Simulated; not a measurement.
# Interface layers in TaN/ZnO/TaN, part 3 of 6

The clean TaN/ZnO/TaN junction against two with a changed interface. Both electrodes are TaN rock salt(111); the barrier is ZnO wurtzite(0001) (whole bilayers). In the first transport cell, after relaxation, the nearest pair of electrode and barrier is Ta–O at 2.05 Å, along the normal, at the lower face and Ta–Zn at 2.91 Å, at a slant, at the upper one. Added layers are forced onto the same net, whatever their own spacing. All share a net of side 3.125 Å, which strains the lower electrode by +0.0 % and the barrier by -5.0 %, against typed lattice constants near PBE's. The first steps treat the bulk electrodes alone.

PBE DFT, plane waves, PAW files (the session's first sound run).

So far. Step 3 (Relaxation, 16 atoms, spin none, start network): The largest force component on a free atom ends at 0.019 eV/Å. The work functions of the outer faces are 5.69 and 5.62 eV.

### 4. Transmission over a wide range of energy, inserted clean, atomic planes in the barrier 8

This step: PBE DFT, plane waves, PAW files; ballistic transmission by layer matching between semi-infinite leads.

System of this step: TaN/ZnO/TaN. The cell holds 38 atoms: 16 Ta, 14 N, 4 O and 4 Zn. Cell: a = 3.125 Å, b = 3.125 Å, c = 63.255 Å, α = 90.0°, β = 90.0°, γ = 120.0°. Regions: left electrode, 15 atoms (8 Ta and 7 N); barrier, 8 atoms (4 O and 4 Zn); right electrode, 15 atoms (8 Ta and 7 N). Vacuum lies along c.

The relaxed core is set between ideal electrode layers (this cell holds 8 atomic planes between the electrodes; where that differs from the relaxed slab, whole periods were copied in or cut out without a new relaxation), which the solver continues as semi-infinite leads. A wide energy window on a coarse mesh (12×12) shows where the Fermi level lies against the barrier's bands; the projected density of states shows how far the metals' states reach in.

input.yaml reads:

```yaml
crystal:
  lattice:
    - [3.125, 0.0, 0.0]
    - [-1.5625, 2.7063293868, 0.0]
    - [0.0, 0.0, 63.2550400437]
  atoms:
    - { symbol: Ta, position: [0.33333333, 0.66666667, 0.1106631186] }
    - { symbol: "N", position: [0.66666667, 0.33333333, 0.1307888752] }
    - { symbol: Ta, position: [0.0, 0.0, 0.1509146319] }
    - { symbol: "N", position: [0.33333333, 0.66666667, 0.1710403885] }
    - { symbol: Ta, position: [0.66666667, 0.33333333, 0.1911661451] }
    - { symbol: "N", position: [0.0, 0.0, 0.2112919017] }
    - { symbol: Ta, position: [0.33333333, 0.66666667, 0.2314176583] }
    - { symbol: "N", position: [0.66666667, 0.33333333, 0.251543415] }
    - { symbol: Ta, position: [0.0, 0.0, 0.2716691716] }
    - { symbol: "N", position: [0.33333333, 0.66666667, 0.2917949282] }
    - { symbol: Ta, position: [0.66666667, 0.33333333, 0.3119206848] }
    - { symbol: "N", position: [0.0, 0.0, 0.3320464414] }
    - { symbol: Ta, position: [0.33333333, 0.66666667, 0.3521721981] }
    - { symbol: "N", position: [0.66666667, 0.33333333, 0.3722979547] }
    - { symbol: Ta, position: [0.0, 0.0, 0.3936090863] }
    - { symbol: O, position: [0.0, 0.0, 0.4260586919] }
    - { symbol: Zn, position: [0.33333333, 0.66666667, 0.4389624457] }
    - { symbol: O, position: [0.33333333, 0.66666667, 0.4694999821] }
    - { symbol: Zn, position: [0.0, 0.0, 0.4827334331] }
    - { symbol: O, position: [0.0, 0.0, 0.5134013799] }
    - { symbol: Zn, position: [0.33333333, 0.66666667, 0.5264888303] }
    - { symbol: O, position: [0.33333333, 0.66666667, 0.5572032757] }
    - { symbol: Zn, position: [0.0, 0.0, 0.5714768847] }
    - { symbol: Ta, position: [0.33333333, 0.66666667, 0.6075658649] }
    - { symbol: "N", position: [0.66666667, 0.33333333, 0.6277020453] }
    - { symbol: Ta, position: [0.0, 0.0, 0.6478278019] }
    - { symbol: "N", position: [0.33333333, 0.66666667, 0.6679535586] }
    - { symbol: Ta, position: [0.66666667, 0.33333333, 0.6880793152] }
    - { symbol: "N", position: [0.0, 0.0, 0.7082050718] }
    - { symbol: Ta, position: [0.33333333, 0.66666667, 0.7283308284] }
    - { symbol: "N", position: [0.66666667, 0.33333333, 0.748456585] }
    - { symbol: Ta, position: [0.0, 0.0, 0.7685823417] }
    - { symbol: "N", position: [0.33333333, 0.66666667, 0.7887080983] }
    - { symbol: Ta, position: [0.66666667, 0.33333333, 0.8088338549] }
    - { symbol: "N", position: [0.0, 0.0, 0.8289596115] }
    - { symbol: Ta, position: [0.33333333, 0.66666667, 0.8490853681] }
    - { symbol: "N", position: [0.66666667, 0.33333333, 0.8692111248] }
    - { symbol: Ta, position: [0.0, 0.0, 0.8893368814] }
kpoints:
  mp_grid: { grid: [12, 12, 1] }
scf:
  occupations: { method: fermi_dirac, width: 0.1 }
  max_iter: 150
hamiltonian:
  xc: pbe
output:
  transmission:
    kmesh: [12, 12]
    e_range: [-2.5, 2.5]
    de: 0.1
    leads: [[6, 8], [30, 32]]
  dos: { projected: true, e_range: [-6, 5], de: 0.05 }
  write_potential: true
  write_density: true
  volumetric_format: npy
```

Launch:

```console
> dft run input.yaml --threads 8 --pin off --max-ram 24576MiB --backend cpu --events-out ev --progress --plain --runs-dir out
```

Numbers of over 12 decimals in the logs are rounded to 6 here.

Log:

```text
[...]
Crystal: 38 atoms, lattice volume = 534.966 Å³
Basis set: ecut = 420 eV, 10375 PW (Γ)
Bands: 213, of which v1, the nominal top of the filled ones, is band 175 counted from 1 (174 counted from 0)
Symmetry: 6 space group operations
[...]
k-points: 19 of 144 (time reversal used)
[...]
SCF iter   1: F=—  HF=-179859.952631 eV  |F-HF|=—  |Δ(HF+E_count)|=         —  Δρ=1.22e-2  dr2=8.40e1  ethr=1.77e-3  ⟨swp⟩=8.2  Hψ=19603  notcnv=0  defer=2
[...]
SCF iter  10: F=-179859.421851 eV  HF=-179859.421851 eV  |F-HF|=4.45e-8  |Δ(HF+E_count)|=   1.89e-8  Δρ=1.60e-6  dr2=5.28e-8  ethr=2.86e-11  ⟨swp⟩=11.6  Hψ=16286  notcnv=0
SCF 1 converged in 10 iterations: F = -179859.421851 eV  dr2 = 5.28e-8
[...]
transmission: 116 of 1102 steps passed
transmission: 221 of 1102 steps passed
[...]
transmission: 1102 of 1102 steps passed
WARN: The output density's exchange-correlation potential varies sharply where the density is thin. Do not read a vacuum level from v_tot or v_xc, or from such a field of the output density. On a cell that repeats whose density bears no net charge and no dipole along the vacuum's axis use v_es (v_loc + v_h of the components); under efield.dipole_correction with no amplitude use v_es + v_field, which holds any externa [...]
SCF converged after 10 iterations
Free energy (F): -179859.421851 eV
[...]
Internal energy: -179858.914723 eV  (E = F + TS)
E sigma→0 (E₀):  -179859.168287 eV
Entropy (-TS):   -0.507129 eV (-13.345 meV/atom)
Fermi energy:    14.059448 eV
[...]
--- Band table (eV; the first three rows and the last of 19) ---
  k-point 0: bands = [... 171 lower, 12.8056, 12.8640, 13.0177, 13.0177, 13.0478, 13.0478, 13.0526, 13.1846, ... 34 higher]
  k-point 1: bands = [... 171 lower, 12.8745, 12.9406, 13.0715, 13.1121, 13.2196, 13.2528, 13.3322, 13.4028, ... 34 higher]
  k-point 2: bands = [... 171 lower, 13.1839, 13.2306, 13.2484, 13.3095, 13.5555, 13.6312, 13.7262, 13.7651, ... 34 higher]
  k-point 18: bands = [... 171 lower, 13.7792, 13.7803, 13.8159, 14.1209, 14.1704, 14.3649, 14.4987, 14.5129, ... 34 higher]
--- Transmission ---
  basis      : 73 plane waves across, 58 finite elements along
  points     : 19, standing for a mesh of 12 x 12
  energies   : 51 from -2.500000 to 2.500000 eV about the Fermi level, 0.100000 eV apart; the leads are filled to 0.000000 eV, and channels, transmission and decay are at 0.000000 eV
  crystal 0  : N1Ta1, at the sites [6, 8], period 2.5461 Å, over 17.82 Å; its Hamiltonian steps by up to 15.7 meV
    offset         : up to 0.0000 Å between an atom of the period and one for which it stands
    channels       : 1.875000e0 a spin
    conductance    : none, the energies end too early or step too widely for 300 K: set another output.transmission.e_range or a lower de, or, where they end at an eighth of basis.ecutwfc, a higher one
    slowest decay  : 0.0248 /Å at (0.3333, 0.3333)
  crystal 1  : Ta1N1, at the sites [30, 32], period 2.5461 Å, over 19.10 Å; its Hamiltonian steps by up to 16.8 meV
[...]
channels       : 1.875000e0 a spin
[...]
slowest decay  : 0.0241 /Å at (0.3333, 0.3333)
  junction   : crystal 0 to crystal 1, 17.31 to 45.95 Å
    transmission   : 3.203134e-2 a spin
[...]
```

The job ended after 2 min (8 threads of Arm Neoverse V2, shared host; peak memory 5.5 GiB).

Numbers from this step:

| Item | Value |
| --- | --- |
| free energy | -179859.4219 eV |
| Fermi energy | 14.06 eV |
| level to which the leads are filled | 0 eV from the Fermi level |
| transmission at the Fermi level (a spin, zone mean) | 0.03203 |
| channels of the lower lead | 1.875 |
| channels of the upper lead | 1.875 |
| potential step in the lower lead | 15.7 meV |
| potential step in the upper lead | 16.8 meV |

One spin. Transmission, zone mean against energy, zero at the Fermi level:

energy (eV), transmission, zone mean and a bar:
```
    -2.50     0.0386 ###############
    -2.40     0.0535 #####################
    -2.30     0.0124 #####
    -2.20     0.0187 #######
    -2.00     0.0091 ###
    -1.80     0.0019 #
    -1.60     0.0010 
    -1.50     0.0006 
    -1.30     0.0004 
    -1.10     0.0003 
    -0.90     0.0005 
    -0.80     0.0006 
    -0.60     0.0012 
    -0.40     0.0046 ##
    -0.30     0.0078 ###
    -0.10     0.0158 ######
     0.00     0.0320 ############
     0.10     0.0302 ############
     0.30     0.0140 #####
     0.40     0.0174 #######
     0.50     0.0380 ###############
     0.60     0.0359 ##############
     0.80     0.0241 #########
     0.90     0.0188 #######
     1.10     0.0182 #######
     1.30     0.0619 ########################
     1.50     0.0604 #######################
     1.60     0.0469 ##################
     1.70     0.0589 #######################
     1.80     0.0327 ############
     2.00     0.0646 #########################
     2.10     0.0681 ##########################
     2.20     0.0212 ########
     2.30     0.0167 ######
     2.50     0.0781 ##############################
```

One spin. Table of open channels, zone mean by energy, zero at the Fermi level:

| energy (eV) | lower lead | upper lead |
| --- | --- | --- |
| -2.50 | 0.812 | 0.812 |
| -2.30 | 0.938 | 0.938 |
| -2.20 | 0.938 | 0.938 |
| -2.00 | 1.12 | 1.12 |
| -1.80 | 1.25 | 1.25 |
| -1.60 | 1.33 | 1.33 |
| -1.50 | 1.33 | 1.33 |
| -1.30 | 1.38 | 1.38 |
| -1.10 | 1.46 | 1.46 |
| -0.90 | 1.58 | 1.58 |
| -0.80 | 1.58 | 1.58 |
| -0.60 | 1.58 | 1.58 |
| -0.40 | 1.88 | 1.88 |
| -0.30 | 1.88 | 1.88 |
| -0.10 | 1.88 | 1.88 |
| 0.00 | 1.88 | 1.88 |
| 0.10 | 1.89 | 1.92 |
| 0.30 | 1.93 | 1.93 |
| 0.40 | 1.85 | 1.76 |
| 0.60 | 2.01 | 2.01 |
| 0.80 | 2.22 | 2.22 |
| 0.90 | 2.39 | 2.39 |
| 1.10 | 2.39 | 2.39 |
| 1.30 | 2.60 | 2.60 |
| 1.50 | 2.94 | 2.94 |
| 1.60 | 2.94 | 2.94 |
| 1.80 | 3.15 | 3.10 |
| 2.00 | 3.31 | 3.27 |
| 2.20 | 2.83 | 2.83 |
| 2.30 | 2.54 | 2.54 |
| 2.50 | 2.5 | 2.5 |

Transmission over k1 and k2. At 0.0000 eV from the Fermi level; zeros and values more than six decades under the largest are shown at that floor.

log10 of the mean of each cell; the least values stand at a floor. Values, 12 rows by 12 columns:
```
-6.1 -4.3 -4.0 -4.8 -4.8 -4.0 -4.3 -6.1 -4.1 -4.2 -4.2 -4.1
-4.2 -4.0 -3.3 -3.4 -3.8 -3.4 -3.3 -4.0 -4.2 -4.2 -6.1 -4.2
-4.2 -4.8 -3.4 -3.1 -3.4 -3.4 -3.1 -3.4 -4.8 -4.2 -4.2 -4.2
-4.2 -4.8 -3.8 -3.4 -2.8 -2.3 -2.8 -3.4 -3.8 -4.8 -4.2 -4.1
-6.1 -4.0 -3.4 -3.4 -2.3 -0.1 -0.1 -2.3 -3.4 -3.4 -4.0 -6.1
-6.1 -4.3 -3.3 -3.1 -2.8 -0.1 -0.6 -0.1 -2.8 -3.1 -3.3 -4.3
-6.1 -6.1 -4.0 -3.4 -3.4 -2.3 -0.1 -0.1 -2.3 -3.4 -3.4 -4.0
-4.2 -4.1 -4.2 -4.8 -3.8 -3.4 -2.8 -2.3 -2.8 -3.4 -3.8 -4.8
-4.2 -4.2 -4.2 -4.2 -4.8 -3.4 -3.1 -3.4 -3.4 -3.1 -3.4 -4.8
-4.2 -4.2 -6.1 -4.2 -4.2 -4.0 -3.3 -3.4 -3.8 -3.4 -3.3 -4.0
-6.1 -4.1 -4.2 -4.2 -4.1 -6.1 -4.3 -4.0 -4.8 -4.8 -4.0 -4.3
-6.1 -6.1 -4.2 -4.2 -4.2 -6.1 -6.1 -6.1 -4.2 -4.2 -4.2 -6.1
```
Columns: k1 (b1) from -0.5 to 0.417; rows upwards: k2 (b2) from -0.5 to 0.417.

Open channels of the lower lead over k1 and k2. At 0.0000 eV from the Fermi level.

Values, 12 rows by 12 columns:
```
1.00 1.00 2.00 2.00 2.00 2.00 1.00 1.00 1.00 2.00 2.00 1.00
1.00 2.00 1.00 2.00 1.00 2.00 1.00 2.00 1.00 2.00 0.00 2.00
2.00 2.00 2.00 3.00 3.00 3.00 3.00 2.00 2.00 2.00 2.00 2.00
1.00 2.00 1.00 3.00 3.00 3.00 3.00 3.00 1.00 2.00 1.00 1.00
1.00 2.00 2.00 3.00 3.00 3.00 3.00 3.00 3.00 2.00 2.00 1.00
1.00 1.00 1.00 3.00 3.00 3.00 3.00 3.00 3.00 3.00 1.00 1.00
1.00 1.00 2.00 2.00 3.00 3.00 3.00 3.00 3.00 3.00 2.00 2.00
1.00 1.00 1.00 2.00 1.00 3.00 3.00 3.00 3.00 3.00 1.00 2.00
2.00 2.00 2.00 2.00 2.00 2.00 3.00 3.00 3.00 3.00 2.00 2.00
1.00 2.00 0.00 2.00 1.00 2.00 1.00 2.00 1.00 2.00 1.00 2.00
1.00 1.00 2.00 2.00 1.00 1.00 1.00 2.00 2.00 2.00 2.00 1.00
1.00 1.00 1.00 2.00 1.00 1.00 1.00 1.00 1.00 2.00 1.00 1.00
```
Columns: k1 (b1) from -0.5 to 0.417; rows upwards: k2 (b2) from -0.5 to 0.417.

Projected DOS an atom over height of the atomic layer and energy from the Fermi level. Layers: Ta N Ta N Ta N Ta N Ta N Ta N Ta N Ta O Zn O Zn O Zn O Zn Ta N Ta N Ta N Ta N Ta N Ta N Ta N Ta; projections on atoms miss part of the total, and the computed bands can run out at the top of the range; a column is the mean of 3 neighbouring layers, the last of those left over.

Ten even steps from '0' (0.01 states/eV) to '9' (2.99 states/eV), each cell a mean:
```
2121300112122
4232300123242
3232200123233
3121200112122
2121200112122
2111100111111
1111200111011
2110200111112
2010100001012
2010100001012
1000100100001
1010101301011
1000102300000
0000112200000
0000013200000
0000032100000
0000032100000
0000031000000
0000021100000
0000022100000
1111122111111
1111219321112
```
Columns: height of the atomic layer (Å) from 8.27 to 55.6 (not evenly spaced); rows upwards: energy from the Fermi level (eV) from -6 to 2.65.

At the Fermi level the transmission is 0.032, as a zone mean for one spin on this coarse mesh. At the Fermi level the layers of this cell's barrier hold from 0.017 to 0.11 states an eV and atom. In the worse lead the potential repeats within 17 meV, which the program lets pass.

### 5. Conductance on a fine mesh, inserted clean, atomic planes in the barrier 8

The conductance needs T(E) within ten thermal energies of the Fermi level, on steps under 1.5 kT, and a finer mesh (30×30), since the current can rest on few wavevectors.

input.yaml, as its differences from that of step 4:

```diff
@@ -53,9 +53,5 @@
   transmission:
-    kmesh: [12, 12]
-    e_range: [-2.5, 2.5]
-    de: 0.1
+    kmesh: [30, 30]
+    e_range: [-0.26, 0.27]
+    de: 0.0375
     leads: [[6, 8], [30, 32]]
-  dos: { projected: true, e_range: [-6, 5], de: 0.05 }
-  write_potential: true
-  write_density: true
-  volumetric_format: npy
```

Log:

```text
[...]
Crystal: 38 atoms, lattice volume = 534.966 Å³
Basis set: ecut = 420 eV, 10375 PW (Γ)
Bands: 213, of which v1, the nominal top of the filled ones, is band 175 counted from 1 (174 counted from 0)
Symmetry: 6 space group operations
[...]
k-points: 19 of 144 (time reversal used)
[...]
SCF iter   1: F=—  HF=-179859.952631 eV  |F-HF|=—  |Δ(HF+E_count)|=         —  Δρ=1.22e-2  dr2=8.40e1  ethr=1.77e-3  ⟨swp⟩=8.2  Hψ=19603  notcnv=0  defer=2
[...]
SCF iter  10: F=-179859.421851 eV  HF=-179859.421851 eV  |F-HF|=4.45e-8  |Δ(HF+E_count)|=   1.89e-8  Δρ=1.60e-6  dr2=5.28e-8  ethr=2.86e-11  ⟨swp⟩=11.6  Hψ=16286  notcnv=0
SCF 1 converged in 10 iterations: F = -179859.421851 eV  dr2 = 5.28e-8
[...]
transmission: 458 of 4550 steps passed
transmission: 916 of 4550 steps passed
[...]
transmission: 4550 of 4550 steps passed
SCF converged after 10 iterations
Free energy (F): -179859.421851 eV
[...]
Internal energy: -179858.914723 eV  (E = F + TS)
E sigma→0 (E₀):  -179859.168287 eV
Entropy (-TS):   -0.507129 eV (-13.345 meV/atom)
Fermi energy:    14.059448 eV
[...]
--- Band table (eV; the first three rows and the last of 19) ---
  k-point 0: bands = [... 171 lower, 12.8056, 12.8640, 13.0177, 13.0177, 13.0478, 13.0478, 13.0526, 13.1846, ... 34 higher]
  k-point 1: bands = [... 171 lower, 12.8745, 12.9406, 13.0715, 13.1121, 13.2196, 13.2528, 13.3322, 13.4028, ... 34 higher]
  k-point 2: bands = [... 171 lower, 13.1839, 13.2306, 13.2484, 13.3095, 13.5555, 13.6312, 13.7262, 13.7651, ... 34 higher]
  k-point 18: bands = [... 171 lower, 13.7792, 13.7803, 13.8159, 14.1209, 14.1704, 14.3649, 14.4987, 14.5129, ... 34 higher]
--- Transmission ---
  basis      : 73 plane waves across, 50 finite elements along
  points     : 91, standing for a mesh of 30 x 30
  filling    : by the input's occupations and mesh, since the crystals that have channels conduct as metals do. If one of these is a semiconductor, that mesh has misplaced its level
[...]
filled         : 15.4 meV under the level at which it is neutral
    channels       : 1.846667e0 a spin
    conductance    : 1.6785e15 S/m² at 300 K; may be off by some 0.0 % by where its bands' edges are placed, 3.3 % from the k-mesh, 0.0 % from the distance to neutral
    slowest decay  : 0.0251 /Å at (0.3333, 0.3333)
[...]
filled         : 20.8 meV under the level at which it is neutral
    channels       : 1.846667e0 a spin
[...]
slowest decay  : 0.0245 /Å at (0.3333, 0.3333)
  junction   : crystal 0 to crystal 1, 17.31 to 45.95 Å
    transmission   : 2.106392e-2 a spin
    conductance    : 1.9358e13 S/m² at 300 K (1.9304e13 on every other point, 1.9413e13 on every other energy)
    error estimate : 0.3 % from the energy spacing and 2.1 % from band edges of the leads and from resonances (wavevectors taken as independent; lower de), 21.0 % from the k-mesh, 18.6 % from the steps of its leads' Hamiltonians or their offsets (lay more layers), 3.3 % from the distance to neutral
    resistance     : 5.1063e-2 Ω µm² beyond half of each lead's own
```

Elapsed: 2.6 min, on 8 threads; peak memory 4.9 GiB; 17 min of CPU time.

Numbers from this step:

| Item | Value |
| --- | --- |
| transmission at the Fermi level (a spin, zone mean) | 0.02106 |
| channels of the lower lead | 1.847 |
| channels of the upper lead | 1.847 |
| ballistic conductance of the lower lead | 1.68e15 S/m² |
| ballistic conductance of the upper lead | 1.68e15 S/m² |
| junction conductance | 1.94e13 S/m² |
| error estimates by source, in the log's order | 0.3, 2.1, 21, 18.6, 3.3 % |
| resistance-area product beyond the leads | 0.05106 Ω um² |

One spin. Table of transmission, zone mean by energy, zero at the Fermi level:

| energy (eV) | transmission, zone mean |
| --- | --- |
| -0.260 | 0.0107 |
| -0.223 | 0.0127 |
| -0.185 | 0.0146 |
| -0.147 | 0.0165 |
| -0.110 | 0.0180 |
| -0.072 | 0.0190 |
| -0.035 | 0.0198 |
| 0.003 | 0.0211 |
| 0.040 | 0.0227 |
| 0.077 | 0.0240 |
| 0.115 | 0.0243 |
| 0.152 | 0.0240 |
| 0.190 | 0.0239 |
| 0.228 | 0.0248 |
| 0.265 | 0.0266 |

One spin. Open channels, zone mean against energy, zero at the Fermi level:

| energy (eV) | lower lead | upper lead |
| --- | --- | --- |
| -0.260 | 1.83 | 1.81 |
| -0.223 | 1.84 | 1.84 |
| -0.185 | 1.87 | 1.87 |
| -0.147 | 1.83 | 1.85 |
| -0.110 | 1.88 | 1.88 |
| -0.072 | 1.81 | 1.81 |
| -0.035 | 1.83 | 1.81 |
| 0.003 | 1.85 | 1.85 |
| 0.040 | 1.85 | 1.83 |
| 0.077 | 1.81 | 1.82 |
| 0.115 | 1.82 | 1.80 |
| 0.152 | 1.88 | 1.84 |
| 0.190 | 1.86 | 1.87 |
| 0.228 | 1.86 | 1.84 |
| 0.265 | 1.87 | 1.86 |

Transmission over k1 and k2. At 0.0025 eV from the Fermi level; zeros and values more than six decades under the largest are shown at that floor.

log10 of the mean of each cell; the least values stand at a floor. Values, 12 rows by 16 columns:
```
-5.6 -4.3 -4.1 -4.5 -4.7 -4.8 -4.5 -4.1 -4.3 -5.6 -4.2 -4.0 -4.2 -4.1 -4.0 -4.6
-4.6 -3.9 -3.6 -3.8 -3.7 -4.0 -3.7 -3.7 -3.6 -4.0 -4.3 -4.1 -4.4 -4.8 -4.4 -4.0
-4.3 -4.6 -3.8 -3.3 -3.2 -3.5 -3.4 -3.2 -3.3 -3.6 -4.2 -4.4 -4.2 -4.4 -4.4 -4.1
-4.3 -4.9 -3.9 -3.5 -3.2 -2.9 -2.5 -2.6 -3.0 -3.3 -3.8 -4.3 -4.5 -4.2 -3.9 -3.9
-4.9 -4.2 -3.7 -3.5 -3.0 -2.1 -0.8 -0.4 -0.7 -1.8 -3.1 -3.5 -3.7 -4.3 -4.9 -6.1
-5.6 -3.9 -3.6 -3.3 -3.2 -2.2 -0.5 -0.3 -0.4 -0.5 -1.7 -3.2 -3.2 -3.7 -3.8 -5.5
-6.2 -4.9 -3.9 -3.7 -3.3 -3.1 -1.6 -0.4 -0.3 -0.3 -1.0 -2.7 -3.2 -3.4 -3.8 -4.4
-4.4 -4.0 -4.2 -4.4 -3.9 -3.7 -3.1 -2.2 -1.0 -1.0 -1.8 -2.8 -3.4 -3.7 -4.1 -4.7
-4.1 -4.2 -4.2 -4.2 -4.5 -4.3 -3.6 -3.2 -3.2 -3.0 -3.0 -3.2 -3.2 -3.5 -4.1 -4.7
-4.1 -4.2 -4.8 -4.5 -4.1 -4.4 -4.2 -3.6 -3.4 -3.4 -3.7 -3.5 -3.3 -3.6 -3.9 -4.6
-4.6 -4.0 -4.3 -4.5 -4.2 -3.9 -5.1 -4.2 -3.7 -3.9 -4.1 -4.3 -4.1 -3.9 -3.7 -4.5
-6.2 -4.7 -4.2 -4.1 -4.1 -4.0 -5.5 -6.0 -5.1 -4.7 -4.6 -4.4 -4.4 -4.4 -4.7 -5.6
```
Columns: k1 (b1) from -0.5 to 0.467; rows upwards: k2 (b2) from -0.5 to 0.467.

G = 1.9e13 S/m² (1/G = 0.0517 Ω µm²). The largest error estimate is 21 %, from the mesh across the current. In the worse lead the potential repeats within 17 meV, which the program lets pass, though it still puts 19 % of error on the junction's conductance through them. By hand, Landauer's formula with T at one energy: G = (e²/h) ΣT / A = 3.874e-5 S × 0.0421 / 8.457 Å² = 1.9e13 S/m², with T summed over both spins. The printed value averages T over the Fermi window and is 1.0 times this.

(Part 3 of 6 ends here.)

[Logs are printed without paths, hosts, clocks, repeated set-up lines and the standing remarks that a program may print on its own settings, such as how far it seeks lower states.]

[Hosts, paths, dates, database ids (printed as entryN), source tags and the programs' standing remarks are cut or masked in the printed files.]
